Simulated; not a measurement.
## SnGe monolayer: modes against uniaxial strain along a, the zigzag direction, with the width clamped

Wanted: the shifts of the zone-centre modes of SnGe monolayer with strain.

Program: an electronic-structure code. Level of theory: DFT PBEsol, scalar-relativistic, plane waves, PAW; PAW set soft_1. Results are calculated unless marked as measured.

Report form: the programs' logs are mostly left out.

**1. Starting point**

The cell holds 2 atoms: 1 Ge and 1 Sn. Cell: a = 4.350 Å, b = 4.350 Å, c = 25.300 Å, α = 90.0°, β = 90.0°, γ = 120.0°. Vacuum lies along c. The height across the vacuum is the one that the program set for its solve, not the one typed.

As a file:

```cif
data_structure
_symmetry_space_group_name_H-M 'P 1'
_symmetry_Int_Tables_number 1
_cell_length_a 4.3500
_cell_length_b 4.3500
_cell_length_c 25.3000
_cell_angle_alpha 90.000
_cell_angle_beta 90.000
_cell_angle_gamma 120.000
_cell_volume 414.60
loop_
_atom_site_label
_atom_site_type_symbol
_atom_site_fract_x
_atom_site_fract_y
_atom_site_fract_z
_atom_site_occupancy
Ge1 Ge 0.33333 0.66667 0.41008 1
Sn2 Sn 0.66667 0.33333 0.38043 1
```

**2. Relaxation**

Harmonic phonons are second derivatives at a point where the forces vanish, and they are wanted at zero stress, so atoms and cell are relaxed first. The program lengthens the typed cell of 20.0 Å along the normal to 25.3 Å, as its cut-off of the electrostatics needs, and moves no atom.

input.yaml

```yaml
crystal:
  lattice:
    - [4.35, 0.0, 0.0]
    - [-2.175, 3.76721, 0.0]
    - [0.0, 0.0, 20.0]
  atoms:
    - { symbol: Ge, position: [0.333333, 0.666667, 0.51875] }
    - { symbol: Sn, position: [0.666667, 0.333333, 0.48125] }
  periodic: [true, true, false]
kpoints:
  mp_grid: { grid: [9, 9, 1] }
hamiltonian:
  xc: pbesol
  pseudopotentials: { kind: paw, paw: { folder: soft_1 }, xc_functional: pbe }
scf:
  occupations: { method: gaussian, width: 0.01 }
output:
  forces: true
  stress: true
  eigenvalues: true
relax:
  adjacent_minimum: "off"
  f_tol: 0.005
  max_steps: 80
  cell: { stress_2d_tol: 0.02 }
```

Launch:

```bash
$ dft run input.yaml --threads 4 --pin off --max-ram 16384MiB --backend cpu --events-out ev --progress --plain --runs-dir out
```

Wall time 16 s (4 threads of Arm Neoverse V1, shared host); peak memory 0.67 GiB.

Relaxation path:

| step | energy less that of the first step (eV) | largest force component (eV/Å) | volume (Å³) |
| --- | --- | --- | --- |
| 1 | 0.0000 | 0.0741 | 414.60 |
| 2 | -0.0073 | 0.0207 | 408.37 |
| 3 | -0.0082 | 0.0163 | 404.35 |
| 4 | -0.0083 | 0.0011 | 405.04 |
| 5* | -0.0082 | 0.0011 | 405.04 |

Relaxation steps marked * repeat the geometry before them on a plane-wave basis chosen anew for their cell, so energy and pressure can jump there.

Forces are held to the 6 operations that the run works with; a distortion that breaks them can't arise in this run.

| cell as run | before | after | change |
| --- | --- | --- | --- |
| a (Å) | 4.350 | 4.300 | -1.2 % |
| b (Å) | 4.350 | 4.300 | -1.2 % |

Final coordinates:

```xyz
2
Lattice="4.2996 0.0000 0.0000 -2.1498 3.7235 0.0000 0.0000 0.0000 25.3000" Properties=species:S:1:pos:R:3
Ge    0.0000    2.4823   10.3737
Sn    2.1498    1.2412    9.6263
```

This step gave:

| Property | Result |
| --- | --- |
| gap on the k-mesh | 0.2170 eV |
| area per atom | 8.005 Å² |

The relaxation ends with a largest force component of 0.0011 eV/Å.

**3. Tight relaxation**

Phonons need small forces and stress, so the relaxation is finished with tight tolerances on 9×9×1 k points.

input.yaml, the sections that differ from step 2:

```yaml
crystal:
  lattice:
    - [4.299552557, 0.0, 0.0]
    - [-2.1497762785, 3.7235217393, 0.0]
    - [0.0, 0.0, 25.3]
  atoms:
    - { symbol: Ge, position: [0.3333333333, 0.6666666667, 0.410026041] }
    - { symbol: Sn, position: [0.6666666667, 0.3333333333, 0.380487793] }
  periodic: [true, true, false]
output:
  forces: true
  stress: true
  eigenvalues: true
  write_density: true
  write_potential: true
  elf: true
  volumetric_format: npy
relax:
  adjacent_minimum: "off"
  f_tol: 0.001
  max_steps: 60
  cell: { stress_2d_tol: 0.002 }
# kpoints, hamiltonian, scf: as in step 2
```

Run time: 11 s. Hardware: 4 threads; peak memory 0.66 GiB; 39 s of CPU time.

Little changed from the start: no atom moved by 0.005 Å and no cell edge by 0.1 %.

Valence density in the ac plane at fractional y = 0.333, with atoms of Sn within 0.2 Å of it. It is the smooth field of the valence electrons, not physical close to the nuclei.

Ten steps, logarithmic in the rise over the least value, from '0' (0.00 × 1e0 e/Å³) to '9' (7.76 × 1e0 e/Å³), each cell a mean:
```
00000000000000
00000000000000
00000000000000
00000000000000
00000000000000
00000000000000
00000000000000
00000000000000
00000000000000
00000000000000
00000000000000
00000000000000
00000000000000
11221122222221
22222347999753
11111235777532
00000000111000
00000000000000
00000000000000
00000000000000
00000000000000
00000000000000
00000000000000
00000000000000
```
Columns run along a (4.3 Å), rows up along c (25.3 Å). Atoms in or near the plane, at fractional coordinates: Sn at (0.67, 0.38).

Electrostatic potential energy in the ac plane at fractional y = 0.333, with atoms of Sn within 0.2 Å of it. With pseudopotentials it is smooth inside the atoms' cores, unlike the true potential.

Values in eV, 24 rows by 14 columns, each cell a mean:
```
  0   0   0   0   0   0   0   0   0   0   0   0   0   0
  0   0   0   0   0   0   0   0   0   0   0   0   0   0
  0   0   0   0   0   0   0   0   0   0   0   0   0   0
  0   0   0   0   0   0   0   0   0   0   0   0   0   0
  0   0   0   0   0   0   0   0   0   0   0   0   0   0
  0   0   0   0   0   0   0   0   0   0   0   0   0   0
  0   0   0   0   0   0   0   0   0   0   0   0   0   0
  0   0   0   0   0   0   0   0   0   0   0   0   0   0
  0   0   0   0   0   0   0   0   0   0   0   0   0   0
  0   0   0   0   0   0   0   0   0   0   0   0   0   0
  0   0   0   0   0   0   0   0   0   0   0   0   0   0
  0   0   0   0   0   0   0   0   0   0   0   0   0   0
  0   0   0   0   0   0   0   0   0   0   0   0   0   0
 -2  -3  -3  -3  -3  -2  -3  -5  -6  -7  -7  -6  -4  -2
 -4  -4  -4  -4  -4  -7 -11 -13  -9  -4  -7 -13 -12  -9
 -2  -1  -1  -1  -2  -4  -8 -11 -11 -10 -11 -11  -9  -5
  0   0   0   0   0  -1  -1  -2  -2  -2  -2  -2  -1  -1
  0   0   0   0   0   0   0   0   0   0   0   0   0   0
  0   0   0   0   0   0   0   0   0   0   0   0   0   0
  0   0   0   0   0   0   0   0   0   0   0   0   0   0
  0   0   0   0   0   0   0   0   0   0   0   0   0   0
  0   0   0   0   0   0   0   0   0   0   0   0   0   0
  0   0   0   0   0   0   0   0   0   0   0   0   0   0
  0   0   0   0   0   0   0   0   0   0   0   0   0   0
```
Columns run along a (4.3 Å; values clipped at the 3rd and 97th percentile), rows up along c (25.3 Å). Atoms in or near the plane, at fractional coordinates: Sn at (0.67, 0.38).

ELF in the ac plane at fractional y = 0.333, with atoms of Sn within 0.2 Å of it. It is the smooth field of the valence electrons, not physical close to the nuclei.

Ten even steps from '_' (0.00) to '@' (0.52), each cell a mean:
```
____________________________
____________________________
____________________________
____________________________
____________________________
____________________________
____________________________
____________________________
____________________________
____________________________
____________________________
____________________________
--==++====--::::........::::
@@@@@@@@@@%%##++++====++**%%
@@%%##%%@@@@**--..__..--++%%
%%++--==##@@%%**++====**%%@@
--......::++##%%@@@@@@@@##++
______________....::::....__
____________________________
____________________________
____________________________
____________________________
____________________________
____________________________
```
Columns run along a (4.3 Å), rows up along c (25.3 Å). Atoms in or near the plane, at fractional coordinates: Sn at (0.67, 0.38).

The largest force component left is 0.75 meV/Å, within the tolerances set.

**4. Zone-centre response at rest**

The force constants come from the linear response of the density to a displacement.

The modes at rest are the reference of the series.

input.yaml, the sections that differ from step 3:

```yaml
crystal:
  lattice:
    - [4.2995433708, 0.0, 0.0]
    - [-2.1497716854, 3.7235137838, 0.0]
    - [0.0, 0.0, 25.3]
  atoms:
    - { symbol: Ge, position: [0.3333333333, 0.6666666667, 0.4100368925] }
    - { symbol: Sn, position: [0.6666666667, 0.3333333333, 0.3804769415] }
  periodic: [true, true, false]
output:
  eigenvalues: true
phonons:
  method: dfpt
# kpoints, hamiltonian, scf: as in step 3
# relax: removed
```

Elapsed: 26 s, on 4 threads; peak memory 1.2 GiB.

Numbers from this step:

```yaml
sum_rule_residual_before_enforcement: 6.47e-5 eV/Å²
point_group: 3m
highest_optical_mode_at_the_zone_centre_no_lo_to_term: 235.2 cm⁻¹
lowest_optical_zone_centre_mode: 142.6 cm⁻¹
```

Without the LO-TO term. Patterns of degenerate modes are one choice out of their space. The modes at Γ (shares of kinetic energy by element, %):

| mode | frequency (cm⁻¹) | symmetry | Ge % | Sn % |
| --- | --- | --- | --- | --- |
| 1 | 0.0 | acoustic | 38 | 62 |
| 2 | 0.0 | acoustic | 38 | 62 |
| 3 | 0.0 | acoustic | 38 | 62 |
| 4 | 142.6 | A1 | 62 | 38 |
| 5 | 235.2 | E | 62 | 38 |
| 6 | 235.2 | E | 62 | 38 |

Displacements in mode 4 (142.6 cm⁻¹), the largest set to 1:
```
Ge1  0.00  0.00  1.00
Sn2  0.00  0.00 -0.61
```

Displacements in mode 6 (235.2 cm⁻¹), the largest set to 1:
```
Ge1  1.00  0.00  0.00
Sn2 -0.61  0.00  0.00
```

Before it was imposed, the acoustic sum rule was missed by 6.5e-5 eV/Å². Small misses are needed for a sound result but don't prove that mesh and cutoff are converged. The lowest optical mode is real, 143 cm⁻¹.

**5. A member of the series: uniaxial strain of +4 % along a, the zigzag direction, with the width clamped**

The cell takes a uniaxial strain of +4 % along a, the zigzag direction, with the width clamped. The cell is held, and the atoms relax in it.

input.yaml, the sections that differ from step 4:

```yaml
crystal:
  lattice:
    - [4.4715251056, 0.0, 0.0]
    - [-2.2357625528, 3.7235137838, 0.0]
    - [0.0, 0.0, 25.3]
  atoms:
    - { symbol: Ge, position: [0.3318079247, 0.6636158495, 0.4095459972] }
    - { symbol: Sn, position: [0.6681920753, 0.3363841505, 0.3809678368] }
  periodic: [true, true, false]
output:
  forces: true
  stress: true
  eigenvalues: true
relax:
  adjacent_minimum: "off"
  f_tol: 0.001
  max_steps: 60
# kpoints, hamiltonian, scf: as in step 4
# phonons: removed
```

Run time: 22 s. Hardware: 4 threads; peak memory 0.74 GiB.

No atom moved by 0.005 Å in the relaxation.

Numbers from this step:

```yaml
gap_on_the_k_mesh: 0.07378 eV
area_per_atom: 8.325 Å²
```

The largest force component left is 0.34 meV/Å.

**6. Modes of this member: uniaxial strain of +4 % along a, the zigzag direction, with the width clamped**

The zone-centre modes follow for uniaxial strain of +4 % along a, the zigzag direction, with the width clamped.

input.yaml, the sections that differ from step 5:

```yaml
crystal:
  lattice:
    - [4.4715251056, 0.0, 0.0]
    - [-2.2357625528, 3.7235137838, 0.0]
    - [0.0, 0.0, 25.3]
  atoms:
    - { symbol: Ge, position: [0.3313316161, 0.6626632322, 0.4094105915] }
    - { symbol: Sn, position: [0.6686683839, 0.3373367678, 0.3811032425] }
  periodic: [true, true, false]
output:
  eigenvalues: true
phonons:
  method: dfpt
# kpoints, hamiltonian, scf: as in step 5
# relax: removed
```

Run time: 41 s. Hardware: 4 threads; peak memory 1.2 GiB.

Numbers from this step:

```
sum-rule residual before enforcement                    : 5.87e-5 eV/Å²
point group                                             : m
highest optical mode at the zone centre (no LO-TO term) : 224.2 cm⁻¹
lowest optical zone-centre mode                         : 139.3 cm⁻¹
```

Without the LO-TO term. Patterns of degenerate modes are one choice out of their space. Modes at Γ, with each element's share of the kinetic energy:

| mode | frequency (cm⁻¹) | symmetry | Ge % | Sn % |
| --- | --- | --- | --- | --- |
| 1 | 0.0 | acoustic | 38 | 62 |
| 2 | 0.0 | acoustic | 38 | 62 |
| 3 | 0.0 | acoustic | 38 | 62 |
| 4 | 139.3 | A' | 62 | 38 |
| 5 | 217.9 | A'' | 62 | 38 |
| 6 | 224.2 | A' | 62 | 38 |

The lowest optical mode is real, 139 cm⁻¹, and the highest lies at 224.2 cm⁻¹.

For the highest optical mode at the zone centre (no LO-TO term), step 4 gave 235 cm⁻¹; this run, with strain 4 %, gives 224 cm⁻¹ (-5 %).

**7. A member of the series: uniaxial strain of -3 % along a, the zigzag direction, with the width clamped**

The cell takes a uniaxial strain of -3 % along a, the zigzag direction, with the width clamped. The cell is held, and the atoms relax in it.

input.yaml, the sections that differ from step 6:

```yaml
crystal:
  lattice:
    - [4.1705570697, 0.0, 0.0]
    - [-2.0852785348, 3.7235137838, 0.0]
    - [0.0, 0.0, 25.3]
  atoms:
    - { symbol: Ge, position: [0.3344281517, 0.6688563034, 0.4104237104] }
    - { symbol: Sn, position: [0.6655718483, 0.3311436966, 0.3800901236] }
  periodic: [true, true, false]
output:
  forces: true
  stress: true
  eigenvalues: true
relax:
  adjacent_minimum: "off"
  f_tol: 0.001
  max_steps: 60
# kpoints, hamiltonian, scf: as in step 6
# phonons: removed
```

Run time: 21 s. Hardware: 4 threads; peak memory 0.72 GiB; 79 s of CPU time.

The steps of the relaxation:

| step | energy less that of the first step (eV) | largest force component (eV/Å) |
| --- | --- | --- |
| 1 | 0.0000 | 0.0870 |
| 2 | -0.0005 | 0.0414 |
| 3 | -0.0006 | 0.0004 |
| 4 | -0.0006 | 0.0004 |

Forces are held to the 2 operations that the run works with; a distortion that breaks them can't arise in this run.

The relaxed structure:

```cif
data_structure
_symmetry_space_group_name_H-M 'P 1'
_symmetry_Int_Tables_number 1
_cell_length_a 4.1706
_cell_length_b 4.2677
_cell_length_c 25.3000
_cell_angle_alpha 90.000
_cell_angle_beta 90.000
_cell_angle_gamma 119.250
_cell_volume 392.89
loop_
_atom_site_label
_atom_site_type_symbol
_atom_site_fract_x
_atom_site_fract_y
_atom_site_fract_z
_atom_site_occupancy
Ge1 Ge 0.33500 0.67000 0.41064 1
Sn2 Sn 0.66500 0.33000 0.37987 1
```

Numbers from this step:

* gap on the k-mesh: 0.1296 eV
* area per atom: 7.765 Å²

The largest force component left is 0.37 meV/Å.

**8. Zone-centre modes of the member: uniaxial strain of -3 % along a, the zigzag direction, with the width clamped**

The zone-centre modes follow for uniaxial strain of -3 % along a, the zigzag direction, with the width clamped.

input.yaml, the sections that differ from step 7:

```yaml
crystal:
  lattice:
    - [4.1705570697, 0.0, 0.0]
    - [-2.0852785348, 3.7235137838, 0.0]
    - [0.0, 0.0, 25.3]
  atoms:
    - { symbol: Ge, position: [0.3349994416, 0.6699988831, 0.4106416266] }
    - { symbol: Sn, position: [0.6650005584, 0.3300011169, 0.3798722074] }
  periodic: [true, true, false]
output:
  eigenvalues: true
phonons:
  method: dfpt
# kpoints, hamiltonian, scf: as in step 7
# relax: removed
```

The job ended after 36 s (4 threads; peak memory 1.2 GiB; 2.2 min of CPU time).

This step gave:

- sum-rule residual before enforcement: 6.65e-5 eV/Å²
- highest optical mode at the zone centre (no LO-TO term): 246.0 cm⁻¹
- lowest optical zone-centre mode: 146.5 cm⁻¹

Without the LO-TO term. Patterns of degenerate modes are one choice out of their space. Modes at Γ, with each element's share of the kinetic energy:

| mode | frequency (cm⁻¹) | symmetry | Ge % | Sn % |
| --- | --- | --- | --- | --- |
| 1 | 0.0 | acoustic | 38 | 62 |
| 2 | 0.0 | acoustic | 38 | 62 |
| 3 | 0.0 | acoustic | 38 | 62 |
| 4 | 146.5 | A' | 62 | 38 |
| 5 | 245.0 | A' | 62 | 38 |
| 6 | 246.0 | A'' | 62 | 38 |

The lowest optical mode is real, 147 cm⁻¹, and the highest lies at 246.0 cm⁻¹.

Between step 4 and this run (strain -3 %) the value for the highest optical mode at the zone centre (no LO-TO term) moves from 235 cm⁻¹ to 246 cm⁻¹ (+5 %).

**9. The series together**

The members are set side by side, also those not shown above.

Energies are extrapolated to zero smearing, and E0 is that at rest; members with a gap under 0.05 eV are left out; the cell is clamped and the atoms are relaxed; all runs use 9×9×1 k points and Gaussian smearing of 0.01 eV. State of the crystal along the series:

| strain (%) | E - E0 (meV/atom) | gap on mesh (eV) |
| --- | --- | --- |
| -3 | 9.508 | 0.1296 |
| -2 | 4.158 | 0.2262 |
| -1 | 1.023 | 0.221 |
| 0 | 0 | 0.217 |
| 1 | 0.9791 | 0.2143 |
| 2 | 3.857 | 0.213 |
| 3 | 8.526 | 0.171 |
| 4 | 14.88 | 0.07378 |

Optical modes are counted from below at rest and tracked from member to member by their patterns, and modes that stay within 0.3 cm⁻¹ of each other stand once; labels, where given, are those at rest, then, where named, those of the strained cell; members with a gap under 0.05 eV are left out; the cell is clamped and the atoms are relaxed; all runs use 9×9×1 k points and Gaussian smearing of 0.01 eV. Optical modes along the series:

| strain (%) | optical mode 1 A1 to A' (cm⁻¹) | optical mode 2 E to A'' single part (cm⁻¹) | optical mode 3 E to A' single part (cm⁻¹) |
| --- | --- | --- | --- |
| -3 | 146.5 | 246 | 245 |
| -2 | 145 | 242.7 | 241.7 |
| -1 | 143.7 | 239.1 | 238.4 |
| 0 | 142.6 | 235.2 | 235.2 |
| 1 | 141.5 | 231.2 | 232.2 |
| 2 | 140.7 | 226.9 | 229.4 |
| 3 | 139.9 | 222.5 | 226.7 |
| 4 | 139.3 | 217.9 | 224.2 |

Value and slope at zero strain of a cubic (a lower polynomial where under five rows exist) through the rows within 2 % of rest. Slopes at rest:

| mode | frequency (cm⁻¹) | shift per percent of strain (cm⁻¹) |
| --- | --- | --- |
| optical mode 1 A1 to A' | 142.6 | -1.09 |
| optical mode 2 E to A'' single part | 235.2 | -3.97 |
| optical mode 3 E to A' single part | 235.2 | -3.1 |

**10. Outcome**

| Quantity | Value |
| --- | --- |
| members | 8 |
| highest optical mode at the zone centre (no LO-TO term), at rest | 235.2 cm⁻¹ |
| optical mode 1 A1 to A', shift per percent | -1.09 cm⁻¹ |
| optical mode 2 E to A'' single part, shift per percent | -3.97 cm⁻¹ |
| optical mode 3 E to A' single part, shift per percent | -3.10 cm⁻¹ |

In words: The strain lowers the symmetry: the level at 235.2 cm⁻¹ splits, into 217.9 and 224.2 cm⁻¹ at +4 %. The fastest shift in the table of slopes is -4.0 cm⁻¹ for each percent (optical mode 2 E to A'' single part). The width is clamped, so the contraction across the strain that a free sheet shows is left out. At strain (%) 5 the gap on the mesh is under 0.05 eV, where mesh and smearing no longer suit, so this member is left out. These are harmonic frequencies at zero temperature: anharmonic shifts, linewidths and thermal expansion are left out. Spin-orbit coupling is left out, which can matter for the heavy elements here. The starting cell was built on a prototype and not taken from a measurement. The PAW files were made for PBE; the program adapts parts of them to the functional of the run, but their partial waves stay those of PBE, an approximation that was not tested in this session. Only the zone centre was solved, so an instability at another wavevector cannot show here. In a sheet the LO-TO splitting vanishes at the zone centre, so no such term is missing here.

[Logs are printed without paths, hosts, clocks, repeated set-up lines and the standing remarks that a program may print on its own settings, such as how far it seeks lower states.]

[Hosts, paths, dates, database ids (printed as entryN), source tags and the programs' standing remarks are cut or masked in the printed files.]
